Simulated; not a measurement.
# A bimetallic surface: Nb on Al(100), half in the top layer, both faces

Wanted: the photoemission signature of Nb on Al(100), half in the top layer, both faces.

Program: an electronic-structure code. Level of theory: DFT, r2SCAN, plane-wave PAW, default files, scalar-relativistic. Results are calculated unless marked as measured.

## (1) The starting structure

The cell holds 5 atoms: 5 Al. Its edges and angles: a = 2.857 Å, b = 2.857 Å, c = 22.080 Å, α = 90.0°, β = 90.0°, γ = 90.0°. It derives from Al. Vacuum lies along c.

## (2) The clean face

The clean face is the reference for what the added atoms change.

input.yaml reads:

```yaml
crystal:
  lattice:
    - [2.856711396, 0.0, 0.0]
    - [0.0, 2.856711396, 0.0]
    - [0.0, 0.0, 22.08]
  atoms:
    - { symbol: Al, position: [0.0, 0.0, 0.682971014] }
    - { symbol: Al, position: [0.5, 0.5, 0.591485507] }
    - { symbol: Al, position: [0.0, 0.0, 0.5] }
    - { symbol: Al, position: [0.5, 0.5, 0.408514493] }
    - { symbol: Al, position: [0.0, 0.0, 0.317028986] }
kpoints:
  mp_grid: { grid: [14, 14, 1] }
scf:
  occupations: { method: fermi_dirac, width: 0.05 }
  n_extra_bands: 12
hamiltonian:
  xc: r2scan
  pseudopotentials: { kind: paw }
output:
  forces: true
  write_potential: true
  volumetric_format: []
  efg: { contact_densities: true }
  dos:
    projected: true
    de: 0.05
    e_range: [-30, 12]
    method: { smearing: { sigma: 0.1, scheme: gaussian } }
relax:
  f_tol: 0.03
  max_steps: 50
  constraints: [{ sites: [2] }]
```

Launch:

```sh
$ dft run input.yaml --threads 4 --pin off --max-ram 12288MiB --backend cpu --events-out ev --progress --plain --runs-dir out
```

Numbers of over 12 decimals in the logs are rounded to 6 here.

The log of the run:

```text
scf.n_extra_bands = 12 over 8 filled bands (N_el = 15.0): the run solves 20 bands
Engine: dft, aarch64-unknown-linux-gnu
Pseudopotentials: kind: paw
Pseudopotential: Al, paw, valence charge 3, recommended cutoff 500 eV (meta_gga), Al.paw
Functional definition: r2SCAN
  parameter k0 = 0.174
  parameter k1 = 0.065
  parameter a1 = 4.9479
  exchange = r2scan_x(k0 = k0, k1 = k1, a1 = a1)
  correlation = r2scan_c
Crystal: 5 atoms, lattice volume = 180.190 Å³
Basis set: ecut = 500 eV, 4617 PW (Γ), exchange–correlation on 96×96×648 points (64 copies of the dense FFT grid, shifted against one another)
Bands: 20, of which v1, the nominal top of the filled ones, is band 8 counted from 1 (7 counted from 0)
Symmetry: 16 space group operations
Space group: P4/mmm (ITA 123), of the structure as read, at distance tolerance 5.6e-5 Å
k-points: 36 of 196
Non-local potential: Al, projectors of the file, l = 0: 2, l = 1: 2, l = 2: 1
PAW form: soft (Blöchl's): semilocal exchange-correlation on the pseudo side does not see the compensation charge
PAW frozen core: Al, regenerated for the run's functional (the file was generated under x = pbe(κ = 0.804, μ = 0.219515), c = pbe(β = 0.066725))
PAW one-centre angular grid: Al, 302 points (default); XC on 160 Gauss nodes
Initial density: superposition of atomic densities (neutral atoms: chi_scale 0, normalization atom), corrected by the library's trained network
Initial wavefunctions: pseudopotential atomic-orbital guess
Functional: x = r2scan, c = r2scan; τ floored in thin density (d = 2e-4 eV/Å³)
SCF iter   1: F=—  HF=-2700.903899 eV  |F-HF|=—  |Δ(HF+E_count)|=         —  Δρ=2.49e-3  dr2=1.74e-2  dr2_τ=1.77e-2  ethr=1.77e-3  ⟨swp⟩=8.8  Hψ=5511  notcnv=0  defer=49
preconditioner: auto → LDOS  [metal: Δε(μ)=0.030 eV  Ē_g=9.214 eV  σ=0.050 eV  W_gap=0.15  n_scr=12 (ndim 8)  ℏωp=10.7 eV  f_vac=0.419  D(μ)=3.08/eV (n_scr^D=12)  β→1.0]
SCF iter   2: F=—  HF=-2700.936634 eV  |F-HF|=—  |Δ(HF+E_count)|=   3.27e-2  Δρ=8.69e-4  dr2=1.51e-3  dr2_τ=4.98e-6  ethr=1.16e-4  ⟨swp⟩=2.8  Hψ=1648  notcnv=0  defer=171
SCF iter   3: F=—  HF=-2700.937126 eV  |F-HF|=—  |Δ(HF+E_count)|=   4.92e-4  Δρ=1.75e-4  dr2=5.86e-5  dr2_τ=4.47e-7  ethr=1.01e-5  ⟨swp⟩=2.6  Hψ=919  notcnv=0  defer=171
iter 4 did not close the SCF: its close was put off for the readings that it lacked (scf_convergence_deferred on its scf_iter line)
SCF iter   4: F=-2700.937195 eV  HF=-2700.937195 eV  |F-HF|=3.86e-7  |Δ(HF+E_count)|=   6.90e-5  Δρ=4.78e-5  dr2=9.04e-6  dr2_τ=2.90e-8  ethr=3.90e-7  ⟨swp⟩=2.1  Hψ=1006  notcnv=0  defer=171
iter 5 did not close the SCF: its close was put off for the readings that it lacked (scf_convergence_deferred on its scf_iter line)
SCF iter   5: F=-2700.937200 eV  HF=-2700.937199 eV  |F-HF|=4.37e-7  |Δ(HF+E_count)|=   4.01e-6  Δρ=1.53e-5  dr2=5.88e-7  dr2_τ=2.12e-9  ethr=6.03e-8  ⟨swp⟩=2.8  Hψ=858  notcnv=0  defer=171
SCF iter   6: F=-2700.937200 eV  HF=-2700.937200 eV  |F-HF|=3.42e-10  |Δ(HF+E_count)|=   5.33e-7  Δρ=2.75e-6  dr2=3.27e-8  dr2_τ=3.67e-11  ethr=3.92e-9  ⟨swp⟩=14.0  Hψ=5518  notcnv=0
SCF 1 converged in 6 iterations: F = -2700.937200 eV  dr2 = 3.27e-8
  greatest PAW one-centre occupation: 0.468 electrons in one spin orbital (limit 2), on the Al atom at site 4 (counted from 0), in its partial waves of l = 0
relax step   1: F+E_penalty+E_count = -2700.93719964 eV  Δ(F+E_penalty+E_count) = +0.000e0 eV  max|allowed force component| = 7.792e-2 eV/Å  Δτ_max = 0.0000 Å  (6 SCF iters, dr2 threshold 2.25e-5 eV, accepted)
Initial density: handed on by an earlier stage of this run
Initial wavefunctions: those handed on with the density
iter 1 solved again at ethr=6.15e-4 eV; its pass at ethr=3.10e-3 eV (dr2=9.22e-2 eV) is discarded
SCF iter   1: F=—  HF=-2700.945333 eV  |F-HF|=—  |Δ(HF+E_count)|=         —  Δρ=1.85e-3  dr2=9.87e-2  dr2_τ=4.99e-4  ethr=6.15e-4  ⟨swp⟩=1.5  Hψ=3633  notcnv=0  defer=148
preconditioner: auto → LDOS  [metal: Δε(μ)=0.018 eV  Ē_g=9.307 eV  σ=0.050 eV  W_gap=0.09  n_scr=12 (ndim 8)  ℏωp=10.7 eV  f_vac=0.424  D(μ)=1.75/eV (n_scr^D=8)  β→1.0]
SCF iter   2: F=—  HF=-2700.945983 eV  |F-HF|=—  |Δ(HF+E_count)|=   6.50e-4  Δρ=7.54e-4  dr2=1.14e-2  dr2_τ=3.24e-5  ethr=6.15e-4  ⟨swp⟩=2.7  Hψ=898  notcnv=0  defer=148
SCF iter   3: F=—  HF=-2700.944348 eV  |F-HF|=—  |Δ(HF+E_count)|=   1.64e-3  Δρ=1.84e-4  dr2=2.18e-4  dr2_τ=8.27e-7  ethr=7.62e-5  ⟨swp⟩=2.1  Hψ=882  notcnv=0  defer=155
SCF iter   4: F=—  HF=-2700.944420 eV  |F-HF|=—  |Δ(HF+E_count)|=   7.23e-5  Δρ=4.29e-5  dr2=4.94e-6  dr2_τ=2.33e-8  ethr=1.45e-6  ⟨swp⟩=2.3  Hψ=852  notcnv=0  defer=155
SCF iter   5: F=—  HF=-2700.944438 eV  |F-HF|=—  |Δ(HF+E_count)|=   1.83e-5  Δρ=7.40e-6  dr2=4.22e-7  dr2_τ=8.65e-10  ethr=3.29e-8  ⟨swp⟩=2.4  Hψ=1020  notcnv=0  defer=169
SCF iter   6: F=-2700.944439 eV  HF=-2700.944439 eV  |F-HF|=3.58e-9  |Δ(HF+E_count)|=   8.52e-8  Δρ=1.12e-6  dr2=1.20e-8  dr2_τ=4.39e-11  ethr=6.67e-10  ⟨swp⟩=15.4  Hψ=4827  notcnv=0
SCF 2 converged in 6 iterations: F = -2700.944439 eV  dr2 = 1.20e-8
  greatest PAW one-centre occupation: 0.467 electrons in one spin orbital (limit 2), on the Al atom at site 4 (counted from 0), in its partial waves of l = 0
relax step   2: F+E_penalty+E_count = -2700.94443854 eV  Δ(F+E_penalty+E_count) = -7.239e-3 eV  max|allowed force component| = 2.710e-2 eV/Å  Δτ_max = 0.0747 Å  (6 SCF iters, accepted)
NSCF: frozen V_eff on 36 k-points
the band table was solved once a step of the walk had ended and its energy, with any forces and stress, was formed, with the checks that follow a solve (5912 applications of the Hamiltonian). They found nothing against the state; the energy, forces and stress were not computed again (output.eigenvalues in the input reference)
iter 1 solved again at ethr=8.00e-11 eV; its pass at ethr=3.10e-3 eV (dr2=1.20e-8 eV) is discarded
SCF iter   1: F=—  HF=-2700.944439 eV  |F-HF|=—  |Δ(HF+E_count)|=         —  Δρ=1.12e-6  dr2=1.20e-8  dr2_τ=4.39e-11  ethr=8.00e-11  ⟨swp⟩=1.0  Hψ=2857  notcnv=0
preconditioner: auto → LDOS  [metal: Δε(μ)=0.076 eV  Ē_g=9.289 eV  σ=0.050 eV  W_gap=0.36  n_scr=12 (ndim 8)  ℏωp=10.7 eV  f_vac=0.422  D(μ)=2.07/eV (n_scr^D=10)  β→1.0]
SCF iter   2: F=-2700.944439 eV  HF=-2700.944439 eV  |F-HF|=1.40e-10  |Δ(HF+E_count)|=   5.37e-9  Δρ=3.70e-7  dr2=8.36e-10  dr2_τ=6.14e-12  ethr=8.00e-11  ⟨swp⟩=9.4  Hψ=3277  notcnv=0
SCF 3 converged in 2 iterations: F = -2700.944439 eV  dr2 = 8.36e-10
NSCF: frozen V_eff on 36 k-points
the band table was solved once a step of the walk had ended and its energy, with any forces and stress, was formed, with the checks that follow a solve (5118 applications of the Hamiltonian). They found nothing against the state; the energy, forces and stress were not computed again (output.eigenvalues in the input reference)
WARN: The output density's exchange-correlation potential varies sharply where the density is thin. Do not read a vacuum level from v_tot or v_xc, or from such a field of the output density. On a cell that repeats whose density bears no net charge and no dipole along the vacuum's axis use v_es (v_loc + v_h of the components); under efield.dipole_correction with no amplitude use v_es + v_field, which holds any externa [...]
SCF converged after 2 iterations
Free energy (F): -2700.944439 eV
Harris-Foulkes:  -2700.944439 eV  (|F-HF|=1.40e-10)
Internal energy: -2700.927402 eV  (E = F + TS)
E sigma→0 (E₀):  -2700.935920 eV
Entropy (-TS):   -0.017037 eV (-3.407 meV/atom)
Fermi energy:    1.314733 eV
--- Per-component energies (eV) ---
  E_band       = -46.733646
  E_kinetic    = 111.014600
  E_local      = -2728.011439  (includes V_loc(G=0)·N_el)
  E_nonlocal   = 48.696536
  E_hartree    = 1342.124496
  E_xc         = -180.813031
  E_vxc        = -151.917987  (∫ρ·V_xc dr)
  E_paw        = -2365.299760  (= ΣΔE_a)
  E_vpaw       = -16.834194  (= ΣTr[D̂ρ^β])
  E_aug_tail   = -0.000004  (compensation charges beyond the density's cutoff)
  E_vtau       = 6.068918  (kinetic-family band-sum trace: ∫τ·v_τ [+ j·A + Jᵃ·Aᵃ] dr)
  E_ewald      = 1071.661741
  E_core_change = -0.300540  (= ΣΔE_core)
  E_smearing   = -0.017037  (= −TS)
  E_closure    = -0.000000  (closes the sum)
  Σ components = -2700.944439   (vs F -2700.944439, Δ=0.00e0)
--- Forces (eV/Å), atoms counted from 1 ---
  atom   1  Al    -0.00000000     0.00000000     0.01436982
  atom   2  Al     0.00000000     0.00000000    -0.02713804
  atom   3  Al    -0.00000000     0.00000000     0.00000000
  atom   4  Al     0.00000000     0.00000000     0.02713804
  atom   5  Al    -0.00000000     0.00000000    -0.01436982
  max |Σ_I F_I| component: 1.73e-18 eV/Å
--- PAW observables at the nuclei: V_zz in 10²¹ V/m², potentials from the cell's mean, atoms counted from 1 ---
  atom   1  Al V_zz =    +1.136412   η = 0.0000   by run symmetry: allowed
            electrostatic potential = -1221.277073 V   contact ρ = 10070.758652 e/Å³
  atom   2  Al V_zz =    -0.004574   η = 0.0000   by run symmetry: allowed
            electrostatic potential = -1221.288808 V   contact ρ = 10067.873505 e/Å³
  atom   3  Al V_zz =    +0.115406   η = 0.0000   by run symmetry: allowed
            electrostatic potential = -1221.365171 V   contact ρ = 10068.079535 e/Å³
  atom   4  Al V_zz =    -0.004574   η = 0.0000   by run symmetry: allowed
            electrostatic potential = -1221.288808 V   contact ρ = 10067.873505 e/Å³
  atom   5  Al V_zz =    +1.136412   η = 0.0000   by run symmetry: allowed
            electrostatic potential = -1221.277073 V   contact ρ = 10070.758652 e/Å³
--- Band table (eV; the first three rows and the last of 36) ---
  k-point 0: bands = [... 4 lower, -2.7775, -0.8395, 2.6014, 4.8217, 5.5781, 6.9309, 7.0029, 7.0698, ... 8 higher]
  k-point 1: bands = [... 4 lower, -2.6823, -0.7478, 2.6833, 4.9029, 5.2918, 5.6789, 6.2112, 7.0429, ... 8 higher]
  k-point 2: bands = [... 4 lower, -2.3980, -0.4733, 2.7570, 3.4282, 4.0853, 5.2437, 5.6757, 5.9558, ... 8 higher]
  k-point 35: bands = [... 4 lower, -0.1627, -0.0408, 0.5922, 0.8340, 0.8340, 1.2811, 2.1941, 2.9008, ... 8 higher]
--- Relaxed structure (2 steps of the walk, 2 accepted, 0 SCFs on fresh bases) ---
  F+E_penalty+E_count = -2700.94443854 eV   max|allowed force component| = 2.710e-2 eV/Å
  atoms:
    - { symbol: Al, position: [0, 0.0, 0.679588] }
    - { symbol: Al, position: [0.500000, 0.500000, 0.589670] }
    - { symbol: Al, position: [0.0, 0.0, 0.500000] }
    - { symbol: Al, position: [0.500000, 0.500000, 0.410330] }
    - { symbol: Al, position: [0, 0.0, 0.320412] }
```

Wall time 11 s (4 threads of Arm Neoverse V2, shared host); peak memory 0.94 GiB.

Step by step:

| step | energy less that of the first step (eV) | largest force component (eV/Å) |
| --- | --- | --- |
| 1 | 0.0000 | 0.0779 |
| 2 | -0.0072 | 0.0271 |

The run keeps the 16 symmetry operations that it works with, so distortions that break them were not tested.

The atoms that moved most (Å):

| atom | dx | dy | dz | length |
| --- | --- | --- | --- | --- |
| Al1 | 0.000 | 0.000 | -0.075 | 0.075 |
| Al5 | 0.000 | 0.000 | 0.075 | 0.075 |
| Al2 | 0.000 | 0.000 | -0.040 | 0.040 |
| Al4 | 0.000 | 0.000 | 0.040 | 0.040 |

The relaxed structure:

```xyz
5
Lattice="2.8567 0.0000 0.0000 0.0000 2.8567 0.0000 0.0000 0.0000 22.0800" Properties=species:S:1:pos:R:3
Al    0.0000    0.0000   15.0053
Al    1.4284    1.4284   13.0199
Al    0.0000    0.0000   11.0400
Al    1.4284    1.4284    9.0601
Al    0.0000    0.0000    7.0747
```

Numbers from this step:

```
free energy                                    : -2700.9444 eV
energy at zero smearing                        : -2700.9359 eV
smearing term TS                               : 0.01704 eV
Fermi energy                                   : 1.315 eV
symmetry operations                            : 16
zero of energy                                 : Fermi level
share of occupied states in no projected shell : 0.0172 of the occupied states in the window
DOS at the Fermi level                         : 2.106 states/eV/cell
work function, upper face                      : 4.370 eV
work function, lower face                      : 4.370 eV
```

Maxima picked by a test of local sharpness, so broad peaks and shoulders can be missing; peaks within 0.45 eV of a curve's cut are left out. Valence peaks, by row, the first 40 of 70 rows:

| photon energy (eV) | binding energy (eV) | height (% of the maximum within 13 eV) | main shell | its share (%) |
| --- | --- | --- | --- | --- |
| 21.2 | 8.1 | 64.55 | Al 3p | 53.96 |
| 21.2 | 6.55 | 76.29 | Al 3p | 55.98 |
| 21.2 | 5.65 | 69.86 | Al 3p | 57.11 |
| 21.2 | 5.2 | 61.44 | Al 3p | 56.97 |
| 21.2 | 4.4 | 70.14 | Al 3p | 61.46 |
| 21.2 | 4.05 | 75.63 | Al 3p | 53.42 |
| 21.2 | 3.65 | 86.77 | Al 3p | 60.67 |
| 21.2 | 3.2 | 72.4 | Al 3p | 52.55 |
| 21.2 | 2.85 | 86.66 | Al 3p | 54.54 |
| 21.2 | 2.5 | 83.6 | Al 3p | 57.29 |
| 21.2 | 1.9 | 92.89 | Al 3p | 59.09 |
| 21.2 | 1.2 | 89.09 | Al 3p | 63.22 |
| 21.2 | 0.65 | 95.89 | Al 3p | 58.48 |
| 21.2 | 0.4 | 100 | Al 3p | 69.55 |
| 40.8 | 8.1 | 59.72 | Al 3p | 58.75 |
| 40.8 | 6.55 | 70.87 | Al 3p | 60.11 |
| 40.8 | 5.65 | 66 | Al 3p | 61.59 |
| 40.8 | 5.2 | 57.69 | Al 3p | 60.91 |
| 40.8 | 4.4 | 67.53 | Al 3p | 66.21 |
| 40.8 | 4.05 | 72.28 | Al 3p | 58.29 |
| 40.8 | 3.65 | 83.26 | Al 3p | 65.72 |
| 40.8 | 3.2 | 69.26 | Al 3p | 57.69 |
| 40.8 | 2.85 | 83.42 | Al 3p | 59.55 |
| 40.8 | 2.5 | 80.4 | Al 3p | 62.17 |
| 40.8 | 1.9 | 90.09 | Al 3p | 64.34 |
| 40.8 | 1.2 | 86.9 | Al 3p | 69.73 |
| 40.8 | 0.65 | 93.93 | Al 3p | 65.27 |
| 40.8 | 0.4 | 100 | Al 3p | 75.03 |
| 100 | 8.1 | 60.4 | Al 3p | 59.71 |
| 100 | 6.55 | 71.71 | Al 3p | 61.28 |
| 100 | 5.65 | 66.47 | Al 3p | 62.6 |
| 100 | 5.2 | 58.21 | Al 3p | 62.13 |
| 100 | 4.4 | 67.87 | Al 3p | 67.01 |
| 100 | 4.05 | 72.2 | Al 3p | 59.23 |
| 100 | 3.65 | 83.71 | Al 3p | 66.43 |
| 100 | 3.2 | 69.1 | Al 3p | 58.54 |
| 100 | 2.85 | 83.22 | Al 3p | 60.42 |
| 100 | 2.5 | 80.47 | Al 3p | 63.03 |
| 100 | 1.9 | 90.08 | Al 3p | 65.02 |
| 100 | 1.2 | 87.11 | Al 3p | 69.83 |

The planar mean, electrostatic potential oscillates, so the rows of the table below give means over windows of 2.04 Å about each position, cut where the curve ends. Its maxima inside the range that stand out by 2 % of the span (Å: eV): 8.0: -2.38, 10.1: -2.39, 12.0: -2.39, 14.0: -2.38. Its minima: 7.1: -5.95, 9.0: -6.10, 11.0: -6.07, 13.1: -6.10, 15.0: -5.95.

From the Fermi level. Table of planar mean, electrostatic potential by z; means over each step:

z (Å), planar mean, electrostatic potential (eV) and a bar from the least value:
```
     1.02       4.37 ##############################
     3.06       4.37 ##############################
     5.10       3.50 ###########################
     7.14      -4.33 #
     9.18      -4.73 
    11.22      -4.71 
    13.26      -4.75 
    15.30      -3.57 ####
    17.34       4.01 #############################
    19.38       4.37 ##############################
    21.42       4.37 ##############################
```

Recipe: projected DOS times atomic cross section and asymmetry factor (unpolarised light, 45° from the beam), occupied states only, Fermi edge at 77 K, a Lorentzian width of 0.05 eV growing by 0 eV per eV of binding energy, and a resolution of 0.1 eV. Each atom is damped by exp[−depth/(λ cos θ)], θ = 30° from the normal, λ from the universal curve. Curves are cut 10 eV under the photon energy, above any shell that the free atom's threshold puts out of reach, or at the lower edge of the window: 11.2 eV at 21.2 eV, 13.3 eV at 40.8 eV, 13.3 eV at 100 eV, 13.3 eV at 1486.7 eV and 13.3 eV at 5414.7 eV. Matrix elements of the solid and inelastic losses aren't modelled, nor non-dipole terms, which matter above 3 keV.

Share of each shell in the spectrum's area (%), by photon energy:

| shell | 21.2 eV | 40.8 eV | 100 eV | 1486.7 eV | 5414.7 eV |
| --- | --- | --- | --- | --- | --- |
| Al 3s | 42.4 | 37.6 | 36.9 | 77.6 | 91.5 |
| Al 3p | 57.6 | 62.4 | 63.1 | 22.4 | 8.5 |

At the Fermi level the DOS is 2.11 states/eV a cell, and on the broadened curves Al 3p holds 79 % of the total there.

[end of part 1 of 5]

[Logs are printed without paths, hosts, clocks, repeated set-up lines and the standing remarks that a program may print on its own settings, such as how far it seeks lower states.]

[Hosts, paths, dates, database ids (printed as entryN), source tags and the programs' standing remarks are cut or masked in the printed files.]

[Maps of the electrostatic potential energy from the program leave out the sawtooth potential of an applied field or a dipole correction, so their vacuum need not be flat; work functions include it.]
